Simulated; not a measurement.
# Twisted 2H-WTe2 bilayer, 38.21° (42 atoms): cheaper and dearer calculations compared

One fixed geometry of twisted 2H-WTe2 bilayer, 38.21° (42 atoms) is solved on a ladder of settings. A setting counts as converged where the r.m.s. difference of forces stays under 1 % of the r.m.s. force.

Method: Kohn-Sham DFT, PBE+D3(BJ), PAW (set soft_2, large core), plane waves.

## 1. The starting structure

The cell holds 42 atoms: 14 W and 28 Te. Cell: a = 9.313 Å, b = 9.313 Å, c = 24.910 Å, α = 90.0°, β = 90.0°, γ = 120.0°. It derives from Te2W (2H-WTe2). 2H-WTe2 (a = 3.52 Å) under 2H-WTe2 (a = 3.52 Å), bilayer, commensurate cell of 7 unit cells a layer, twist 38.21 deg; facing planes 3.67 Å apart; 14 Å of vacuum; layers as built, displaced by a Gaussian of 0.01 Å. Regions: layer 1, 21 atoms (7 W and 14 Te); layer 2, 21 atoms (7 W and 14 Te). Vacuum lies along c.

What the set-up can't give: Beside vacuum, support functions can miss their usual error bounds without a warning. The levels lack spin–orbit coupling, which is large for the heavy elements here.

## 2. Plane-wave single point

This run is the reference for what follows, at a cutoff of 420 eV.

Contents of input.yaml:

```yaml
crystal:
  lattice:
    - [9.313, 0.0, 0.0]
    - [-4.6565, 8.06529, 0.0]
    - [0.0, 0.0, 24.91]
  atoms:
    - { symbol: W, position: [0.19005, 0.23616, 0.35358] }
    - { symbol: Te, position: [0.23776, 0.04771, 0.42671] }
    - { symbol: Te, position: [0.23744, 0.0456, 0.28133] }
    - { symbol: W, position: [0.33391, 0.66781, 0.35335] }
    - { symbol: Te, position: [0.38302, 0.47679, 0.42671] }
    - { symbol: Te, position: [0.38102, 0.47673, 0.28054] }
    - { symbol: W, position: [0.47645, 0.09599, 0.35353] }
    - { symbol: Te, position: [0.52452, 0.90485, 0.42665] }
    - { symbol: Te, position: [0.52299, 0.90526, 0.28032] }
    - { symbol: W, position: [0.6176, 0.52194, 0.35383] }
    - { symbol: Te, position: [0.66339, 0.33077, 0.4266] }
    - { symbol: Te, position: [0.66639, 0.33354, 0.28119] }
    - { symbol: W, position: [0.76167, 0.9528, 0.35364] }
    - { symbol: Te, position: [0.81011, 0.76448, 0.42627] }
    - { symbol: Te, position: [0.8107, 0.76289, 0.28116] }
    - { symbol: W, position: [0.90382, 0.37901, 0.35438] }
    - { symbol: Te, position: [0.95343, 0.19169, 0.42599] }
    - { symbol: Te, position: [0.9527, 0.19208, 0.28159] }
    - { symbol: W, position: [0.04473, 0.80734, 0.35347] }
    - { symbol: Te, position: [0.0935, 0.61812, 0.42626] }
    - { symbol: Te, position: [0.09523, 0.61984, 0.28156] }
    - { symbol: W, position: [0.619, 0.09259, 0.64611] }
    - { symbol: Te, position: [0.66767, 0.33516, 0.71938] }
    - { symbol: Te, position: [0.66686, 0.33403, 0.57414] }
    - { symbol: W, position: [0.47459, 0.38148, 0.64731] }
    - { symbol: Te, position: [0.52363, 0.61952, 0.71819] }
    - { symbol: Te, position: [0.52799, 0.62159, 0.5736] }
    - { symbol: W, position: [0.18939, 0.95174, 0.64585] }
    - { symbol: Te, position: [0.23774, 0.18947, 0.71897] }
    - { symbol: Te, position: [0.24123, 0.19061, 0.57269] }
    - { symbol: W, position: [0.33376, 0.66374, 0.64618] }
    - { symbol: Te, position: [0.38064, 0.90533, 0.7189] }
    - { symbol: Te, position: [0.38161, 0.90631, 0.57442] }
    - { symbol: W, position: [0.04886, 0.23686, 0.64674] }
    - { symbol: Te, position: [0.09426, 0.47405, 0.71894] }
    - { symbol: Te, position: [0.09589, 0.47688, 0.57311] }
    - { symbol: W, position: [0.76037, 0.80689, 0.64598] }
    - { symbol: Te, position: [0.80945, 0.04953, 0.71912] }
    - { symbol: Te, position: [0.80886, 0.04705, 0.5735] }
    - { symbol: W, position: [0.90513, 0.52549, 0.64662] }
    - { symbol: Te, position: [0.95205, 0.76232, 0.71899] }
    - { symbol: Te, position: [0.95246, 0.76283, 0.57338] }
kpoints:
  mp_grid: { grid: [2, 2, 1] }
hamiltonian:
  xc: pbe
  dispersion: d3bj
  pseudopotentials: { kind: paw, core: large }
scf:
  occupations: { method: gaussian, width: 0.025 }
output:
  forces: true
  populations: intrinsic
  dos:
    method: { smearing: { sigma: 0.1 } }
    de: 0.1
    projected:
      site_lists:
        Te: [Te]
        W: [W]
        layer_1: [0, 1, 2, 3, 4, 5, 6, 7, 8, 9, 10, 11, 12, 13, 14, 15, 16, 17, 18, 19, 20]
        layer_2: [21, 22, 23, 24, 25, 26, 27, 28, 29, 30, 31, 32, 33, 34, 35, 36, 37, 38, 39, 40, 41]
  eigenvalues: true
  write_density: true
  write_potential: true
  volumetric_format: npy
```

On the command line:

```bash
> dft run input.yaml --threads 4 --pin off --max-ram 8192MiB --backend cpu --events-out ev --progress --plain --runs-dir out
```

Numbers of over 12 decimals in the logs are rounded to 6 here.

What it wrote:

```text
Engine: dft, aarch64-unknown-linux-gnu
Pseudopotentials: kind: paw
Pseudopotential: W, paw, valence charge 14, recommended cutoff 420 eV (normal), W.paw
Pseudopotential: Te, paw, valence charge 6, recommended cutoff 420 eV (normal), Te.paw#standard-large-core
[... 5 lines on functional and potentials left out ...]
Crystal: 42 atoms, lattice volume = 1871.041 Å³
Basis set: ecut = 420 eV, 36599 PW (Γ), exchange–correlation on 128×128×360 points (8 copies of the dense FFT grid, shifted against one another)
Bands: 224, of which v1, the nominal top of the filled ones, is band 182 counted from 1 (181 counted from 0)
Symmetry: 1 space group operations
Space group: P1 (ITA 1), of the structure as read, at distance tolerance 1.2e-4 Å
k-points: 4
[... 5 lines on functional and potentials left out ...]
Initial density: superposition of atomic densities (neutral atoms: chi_scale 0, normalization atom)
Initial wavefunctions: pseudopotential atomic-orbital guess
Functional: x = pbe(κ = 0.804, μ = 0.219515), c = pbe(β = 0.066725)
SCF iter   1: F=—  HF=-283874.471875 eV  |F-HF|=—  |Δ(HF+E_count)|=         —  Δρ=2.19e-2  dr2=2.96e1  ethr=3.10e-3  ⟨swp⟩=8.8  Hψ=3825  notcnv=0  defer=8
preconditioner: auto → Resta (q_TF=auto, 2.077 Å⁻¹)  ε∞=5.0  [insulator: Δε(μ)=1.432 eV  Ē_g=6.777 eV  σ=0.025 eV  W_gap=1.00  n_scr=286 (ndim 8)  ℏωp=13.6 eV  f_vac=0.399  D(μ)=0.00/eV (n_scr^D=0)  ε∞_Penn≈5.0  vacuum switching on, ρ_ref=3.3e-3 e/Å³]
SCF iter   2: F=—  HF=-283870.252187 eV  |F-HF|=—  |Δ(HF+E_count)|=    4.22e0  Δρ=1.40e-2  dr2=4.28e0  ethr=3.10e-3  ⟨swp⟩=3.0  Hψ=1441  notcnv=0  defer=132
SCF iter   3: F=—  HF=-283869.374516 eV  |F-HF|=—  |Δ(HF+E_count)|=   8.78e-1  Δρ=6.38e-3  dr2=2.31e0  ethr=1.18e-3  ⟨swp⟩=5.5  Hψ=1987  notcnv=0  defer=134
SCF iter   4: F=—  HF=-283869.089134 eV  |F-HF|=—  |Δ(HF+E_count)|=   2.85e-1  Δρ=1.92e-3  dr2=1.57e-1  ethr=6.35e-4  ⟨swp⟩=3.0  Hψ=1219  notcnv=0  defer=134
SCF iter   5: F=—  HF=-283869.112144 eV  |F-HF|=—  |Δ(HF+E_count)|=   2.30e-2  Δρ=2.20e-3  dr2=3.29e-1  ethr=4.32e-5  ⟨swp⟩=4.8  Hψ=1560  notcnv=0  defer=134
SCF iter   6: F=—  HF=-283869.087699 eV  |F-HF|=—  |Δ(HF+E_count)|=   2.44e-2  Δρ=3.27e-4  dr2=6.43e-3  ethr=4.32e-5  ⟨swp⟩=3.5  Hψ=1233  notcnv=0  defer=134
SCF iter   7: F=—  HF=-283869.087592 eV  |F-HF|=—  |Δ(HF+E_count)|=   1.07e-4  Δρ=3.15e-4  dr2=5.56e-3  ethr=1.77e-6  ⟨swp⟩=3.5  Hψ=1812  notcnv=0  defer=130
SCF iter   8: F=—  HF=-283869.087293 eV  |F-HF|=—  |Δ(HF+E_count)|=   2.99e-4  Δρ=2.57e-4  dr2=4.16e-3  ethr=1.53e-6  ⟨swp⟩=2.0  Hψ=1136  notcnv=0  defer=130
SCF iter   9: F=—  HF=-283869.086838 eV  |F-HF|=—  |Δ(HF+E_count)|=   4.55e-4  Δρ=6.38e-5  dr2=2.42e-4  ethr=1.14e-6  ⟨swp⟩=2.0  Hψ=967  notcnv=0  defer=130
SCF iter  10: F=—  HF=-283869.086786 eV  |F-HF|=—  |Δ(HF+E_count)|=   5.26e-5  Δρ=2.49e-5  dr2=4.67e-5  ethr=6.65e-8  ⟨swp⟩=2.0  Hψ=1206  notcnv=0  defer=130
SCF iter  11: F=—  HF=-283869.087339 eV  |F-HF|=—  |Δ(HF+E_count)|=   5.54e-4  Δρ=1.27e-5  dr2=9.31e-6  ethr=1.28e-8  ⟨swp⟩=2.0  Hψ=1300  notcnv=0  defer=130
SCF iter  12: F=—  HF=-283869.087341 eV  |F-HF|=—  |Δ(HF+E_count)|=   1.48e-6  Δρ=1.40e-5  dr2=1.36e-5  ethr=2.56e-9  ⟨swp⟩=2.0  Hψ=1242  notcnv=0  defer=130
SCF iter  13: F=—  HF=-283869.087340 eV  |F-HF|=—  |Δ(HF+E_count)|=   1.03e-6  Δρ=3.78e-6  dr2=1.02e-6  ethr=2.56e-9  ⟨swp⟩=2.0  Hψ=1068  notcnv=0  defer=130
SCF iter  14: F=—  HF=-283869.087340 eV  |F-HF|=—  |Δ(HF+E_count)|=   8.28e-8  Δρ=1.75e-6  dr2=1.25e-7  ethr=2.80e-10  ⟨swp⟩=2.0  Hψ=1129  notcnv=0  defer=130
SCF iter  15: F=-283869.087340 eV  HF=-283869.087340 eV  |F-HF|=5.44e-8  |Δ(HF+E_count)|=   2.90e-8  Δρ=1.06e-6  dr2=6.95e-8  ethr=2.75e-11  ⟨swp⟩=20.0  Hψ=8236  notcnv=0
SCF 1 converged in 15 iterations: F = -283869.087340 eV  dr2 = 6.95e-8
  greatest PAW one-centre occupation: 0.999 electrons in one spin orbital (limit 2), on the W atom at site 3 (counted from 0), in its partial waves of l = 0
WARN: The output density's exchange-correlation potential varies sharply where the density is thin. Do not read a vacuum level from v_tot or v_xc, or from such a field of the output density. On a cell that repeats whose density bears no net charge and no dipole along the vacuum's axis use v_es (v_loc + v_h of the components); [...]
SCF converged after 15 iterations
Free energy (F): -283869.087340 eV
Harris-Foulkes:  -283869.087340 eV  (|F-HF|=5.44e-8)
Internal energy: -283869.087340 eV  (E = F + TS)
E sigma→0 (E₀):  -283869.087340 eV
Fermi energy:    4.308796 eV
--- Per-component energies (eV) ---
  E_band       = -5061.077868
  E_kinetic    = 8193.771115
  E_local      = -165835.099174  (includes V_loc(G=0)·N_el)
  E_nonlocal   = 1115.898685
  E_hartree    = 79455.755723
  E_xc         = -13629.301802
  E_vxc        = -5636.120561  (∫ρ·V_xc dr)
  E_paw        = -244151.478582  (= ΣΔE_a)
  E_vpaw       = -1811.028563  (= ΣTr[D̂ρ^β])
  E_aug_tail   = -0.000731  (compensation charges beyond the density's cutoff)
  E_ewald      = 51000.175343
  E_disp       = -18.807917  (pairwise vdW)
  E_smearing   = -0.000000  (= −TS)
  E_closure    = 0.000000  (closes the sum)
  Σ components = -283869.087340   (vs F -283869.087340, Δ=0.00e0)
--- Forces (eV/Å), atoms counted from 1 ---
  atom   1  W      0.04670026     0.35910022     0.06997410
  atom   2  Te     0.03889821    -0.23294641     0.02243962
  atom   3  Te    -0.04956909     0.04836426    -0.24425325
  atom   4  W      0.08149773    -0.09948283     0.28804337
  atom   5  Te    -0.27475342    -0.13564815    -0.01798661
  atom   6  Te    -0.00120296    -0.09485463     0.03283988
  atom   7  W      0.01797267    -0.29652174     0.12226153
  atom   8  Te    -0.03678228     0.03454731     0.03655262
  atom   9  Te     0.10022647     0.03704524     0.00319942
  atom  10  W      0.09839021     0.32635739    -0.04788652
  atom  11  Te     0.13325627     0.15468631     0.02134072
  atom  12  Te     0.07578301     0.00184800    -0.19547295
  atom  13  W     -0.09900323     0.04476220    -0.08503981
  atom  14  Te    -0.10066645    -0.23127055     0.21020386
[...]
atom  41  Te    -0.00204198     0.03171738     0.18672854
  atom  42  Te     0.09471071    -0.08219128    -0.23677551
  max |Σ_I F_I| component: 2.76e-6 eV/Å
--- Band table (eV) ---
  k-point 0: bands = ["-70.0857", "-70.0733", "-70.0721", "-70.0697", [... 208 levels ...], "6.4177", "6.4321", "6.4490", "6.4725", "6.5291", "6.5528", "6.8812", "6.8989", "6.9602", "6.9819", "7.1863", "7.1951"]
[...]
--- intrinsic populations: 42 sites ---
  site symbol       q [e]
     0      W     13.9906
     1     Te      6.0132
     2     Te      5.9996
[...]
41     Te      6.0029
  spilling = 0.000000 (of n_electrons = 364.000000)
```

Elapsed: 84 s, on 4 threads of Arm Neoverse V2, shared host; peak memory 6.4 GiB.

In the SCF lines HF is the Harris–Foulkes energy and dr2 the Hartree energy of the density residual, in eV; the loop may stop once dr2 is under the threshold and the program's other checks hold. Hψ counts applications of the Hamiltonian.

The program notes that potentials were chosen by core size, it cut back its work space to fit the memory limit and the exchange-correlation potential is rough where the density is thin.

The run gave:

```yaml
free_energy: -283869.0873 eV
free_energy_per_atom: -6758.7878 eV/atom
scf_cycles: 15
r_m_s_force_component: 0.2052 eV/Å
longest_force: 0.6398 eV/Å
fermi_energy: 4.309 eV
spacing_of_highest_filled_and_lowest_empty_level: 1.418 eV
potential_in_mid_vacuum_over_the_fermi_level: 4.151 eV
potential_4p5_a_over_the_upper_face: 4.152 eV
potential_4p5_a_under_the_lower_face: 4.15 eV
```

The r.m.s. force component of 0.21 eV/Å sets the scale for the differences below.

## 3. Γ point alone

Γ alone is the cheapest sampling; it is sound only if the cell is large enough.

Edit input.yaml of step 2 so:

```diff
@@ -8,3 +8,3 @@
 kpoints:
-  mp_grid: { grid: [2, 2, 1] }
+  mp_grid: { grid: [1, 1, 1] }
 hamiltonian:
@@ -17,3 +17,3 @@
   forces: true
-  populations: intrinsic
+  populations: true
   dos:
@@ -28,4 +28 @@
   eigenvalues: true
-  write_density: true
-  write_potential: true
-  volumetric_format: npy
```

What it wrote:

```text
[...]
Crystal: 42 atoms, lattice volume = 1871.041 Å³
Basis set: ecut = 420 eV, 36599 PW (Γ), exchange–correlation on 128×128×360 points (8 copies of the dense FFT grid, shifted against one another)
Bands: 224, of which v1, the nominal top of the filled ones, is band 182 counted from 1 (181 counted from 0)
Symmetry: 1 space group operations
[...]
k-points: 1
[...]
SCF iter   1: F=—  HF=-283876.601090 eV  |F-HF|=—  |Δ(HF+E_count)|=         —  Δρ=2.16e-2  dr2=2.72e1  ethr=3.10e-3  ⟨swp⟩=8.0  Hψ=941  notcnv=0  defer=6
[...]
SCF iter  15: F=-283871.562075 eV  HF=-283871.562075 eV  |F-HF|=3.78e-9  |Δ(HF+E_count)|=   1.31e-8  Δρ=5.48e-7  dr2=1.31e-8  ethr=2.75e-11  ⟨swp⟩=4.0  Hψ=591  notcnv=0
SCF 1 converged in 15 iterations: F = -283871.562075 eV  dr2 = 1.31e-8
[...]
SCF converged after 15 iterations
Free energy (F): -283871.562075 eV
[...]
Internal energy: -283871.562075 eV  (E = F + TS)
E sigma→0 (E₀):  -283871.562075 eV
Fermi energy:    4.304374 eV
[...]
--- Forces (eV/Å), atoms counted from 1 ---
  atom   1  W      0.04512822     0.33697883     0.02116250
  atom   2  Te     0.05211956    -0.23167792     0.17583631
  atom   3  Te    -0.04748572     0.04816222    -0.36987667
  atom   4  W      0.08815879    -0.09940473     0.26493279
  atom   5  Te    -0.29882536    -0.13490520     0.14470331
  atom   6  Te    -0.00578452    -0.10027544    -0.08645167
  atom   7  W      0.01288237    -0.28879683     0.08383175
  atom   8  Te    -0.04891478     0.02438451     0.19667422
  atom   9  Te     0.09131769     0.04342784    -0.11497829
  atom  10  W      0.12115229     0.33682813    -0.08972586
  atom  11  Te     0.13326989     0.15172091     0.18476848
  atom  12  Te     0.08014485     0.01085729    -0.30563759
  atom  13  W     -0.08657252     0.06074151    -0.14034396
  atom  14  Te    -0.09012411    -0.24286217     0.37134800
[...]
atom  41  Te    -0.00434819     0.03995577     0.30326911
  atom  42  Te     0.08806941    -0.08984421    -0.39411418
  max |Σ_I F_I| component: 6.67e-6 eV/Å
--- Band table (eV) ---
[...]
--- Löwdin populations: 42 sites ---
  site symbol       q [e]
     0      W     13.8780
     1     Te      5.9581
     2     Te      5.9440
[...]
41     Te      5.9478
  spilling = 0.008588 (of n_electrons = 364.000000)
```

Wall time 17 s (4 threads); peak memory 1.7 GiB.

Forces differ from the reference by 70 meV/Å r.m.s., 34 % of their size, far over a tolerance of 1 %; the energy by -59 meV/atom and the gap by -0.0064 eV. The setting is coarser than the default on purpose.

## 4. Support functions low

With localised support functions most steps grow linearly with size, though the diagonalisation grows faster unless the density matrix is cut; this run measures error and cost at this size. The level low gives here a grid of 48×48×120 points and a radius of 4.43 Å.

This step: Kohn-Sham DFT, PBE+D3(BJ), PAW (set soft_2, large core), localised support functions (low).

input.yaml, the sections that differ from step 3:

```yaml
kpoints:
  mp_grid: { grid: [2, 2, 1] }
scf:
  occupations: { method: gaussian, width: 0.025 }
  eigensolver: { kind: { support_functions: { accuracy: low } } }
  mixing: { beta: 0.2 }
  max_iter: 150
output:
  forces: true
  eigenvalues: true
# crystal, hamiltonian: as in step 3
```

What it wrote:

```text
Warning: scf.eigensolver.kind.support_functions: disabling space-group detection — the functions' gradient is summed over unrotated k-points, so no spatial operation reduces the k-mesh or symmetrises the density; time reversal is kept, so that k and −k are solved as one point where they differ and the mesh holds both, and exact exchange and, on two spinor components, a DFT+U term hold to it where the run has them: [...]
settings of this run that can trade accuracy for cost: scf.eigensolver.kind.support_functions; scf.eigensolver.kind.support_functions.accuracy: low [...]
[...]
Crystal: 42 atoms, lattice volume = 1871.041 Å³
Basis set: ecut = 420 eV, 36599 PW (Γ), exchange–correlation on 128×128×360 points (8 copies of the dense FFT grid, shifted against one another)
Bands: 219, of which v1, the nominal top of the filled ones, is band 182 counted from 1 (181 counted from 0)
Symmetry: 1 space group operations
k-points: 4
[...]
Eigensolver: Support functions (low, 48×48×120 points, laid for a spacing of at most 0.228497 Å, radius 4.430880 Å, 37 sites without an atom, 0 species' potentials softened for the grid, 1 wholly corrected for its errors in the mean over positions, 2 with the egg-box correction, energy correction by stochastic trace)
[...]
SCF iter   1: F=—  HF=-283829.751671 eV  |F-HF|=—  |Δ(HF+E_count)|=         —  Δρ=1.77e-2  dr2=1.40e1  ethr=1.00e-1
[...]
SCF iter  16: F=—  HF=-283869.119720 eV  |F-HF|=—  |Δ(HF+E_count)|=   2.78e-3  Δρ=2.92e-5  dr2=1.46e-5  ethr=8.84e-9  κ⁻¹=5.0e-6(r=7)
SCF iter  17: F=-283869.122185 eV  HF=-283869.122186 eV  |F-HF|=1.38e-6  |Δ(HF+E_count)|=   2.47e-3  Δρ=1.14e-5  dr2=2.83e-6  ethr=4.01e-9
SCF 1 converged in 17 iterations: F = -283869.177249 eV  dr2 = 2.83e-6
[...]
SCF converged after 17 iterations
Stability not checked: this state was not tested for a lower state beside it, because the mixer in use, unlike msr1, does not test its closes by its own steps (another_mixer; see scf.mixing.algorithm and scf.lower_state_search)
Free energy (F): -283869.177249 eV
[...]
Internal energy: -283869.177249 eV  (E = F + TS)
E sigma→0 (E₀):  -283869.177249 eV
Fermi energy:    4.308530 eV
[...]
Σ components = -283869.177249   (vs F -283869.177249, Δ=0.00e0)
--- Forces (eV/Å), atoms counted from 1 ---
  atom   1  W      0.04595961     0.35986708     0.06859716
  atom   2  Te     0.03947560    -0.23321973     0.01397075
  atom   3  Te    -0.04967627     0.04759110    -0.23936099
  atom   4  W      0.08068510    -0.09947761     0.28659821
[...]
atom  42  Te     0.09509996    -0.08306151    -0.22896317
  max |Σ_I F_I| component: 7.84e-3 eV/Å
--- Band table (eV) ---
[...]
```

Wall time 2.7 min (4 threads); peak memory 3.4 GiB.

The program notes that the band table was not solved further than the SCF left it and it switched symmetry off.

Keys that differ from the reference: support_functions.accuracy = "low", scf.max_iter = 150 and scf.mixing.beta = 0.2.

Forces differ from the reference by 3.2 meV/Å r.m.s., 1.6 % of their size, over a tolerance of 1 %; the energy by -2.1 meV/atom. It took 2.7 min and 17 cycles; the reference's time can't be set against it, since the two runs asked for unlike analyses.

[end of part 1 of 3]

[Logs are printed without paths, hosts, clocks, repeated set-up lines and the standing remarks that a program may print on its own settings, such as how far it seeks lower states.]

[Hosts, paths, dates, database ids (printed as entryN), source tags and the programs' standing remarks are cut or masked in the printed files.]
